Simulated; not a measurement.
Entries from a set of simulations; values are calculated unless marked as measured.

```xyz
4
Lattice="3.159 0.000 0.000 -1.579 2.736 0.000 0.000 0.000 5.778" Properties=species:S:1:pos:R:3 pbc="T T T" subject="PtC (model cell, started as wurtzite): from the cell to its phonons" method="DFT LDA, scalar-relativistic, plane waves, PAW" program="unnamed code" settings_of_one_run="cutoff 420 eV, 16×16×8 k-mesh, 2×2×2 q-mesh, Methfessel-Paxton occupations, smearing width 0.15 eV" cost="4 runs, 20 min in all on 4 threads of Arm Neoverse N1, shared host (the runs of this entry)" notes="The structure was built from a prototype and need not be the compound’s stable phase. The program’s warnings: eigensolver not converged, phonon interpolation lacks quadrupole term and vibrations at or below zero. With no gap, or one that is small against the smearing, the frequencies hang on the k mesh and the smearing, most of all near Kohn anomalies. Spin-orbit coupling is left out, which can matter for the heavy elements here. A phonon run warned that its eigensolver left some bands unconverged in a pass. The starting cell was built on a prototype and not taken from a measurement, so the phase need not exist. The q mesh stands for a supercell only 6.3 Å across, so branches between the solved wavevectors are rough. These are harmonic frequencies at zero temperature: anharmonic shifts, linewidths and thermal expansion are left out." space_group_after_relaxation_within_0p01_a="P6_3mc" volume_per_atom="12.5 Å³" electronic_character="no gap on this mesh" highest_optical_mode_at_the_zone_centre_no_lo_to_term="573 cm⁻¹" lowest_optical_zone_centre_mode="58.5 cm⁻¹" lowest_mode_on_the_q_mesh_acoustic_modes_at_gamma_apart="-76.0 cm⁻¹" highest_frequency_on_the_path_or_at_a_solved_wavevector="645 cm⁻¹" imaginary_modes_on_the_2x2x2_q_mesh="yes"
Pt    0.000    1.824    0.043
Pt    1.579    0.912    2.932
C     0.000    1.824    2.124
C     1.579    0.912    5.013
```

[Logs are printed without paths, hosts, clocks, repeated set-up lines and the standing remarks that a program may print on its own settings, such as how far it seeks lower states.]

[Hosts, paths, dates, database ids (printed as entryN), source tags and the programs' standing remarks are cut or masked in the printed files.]
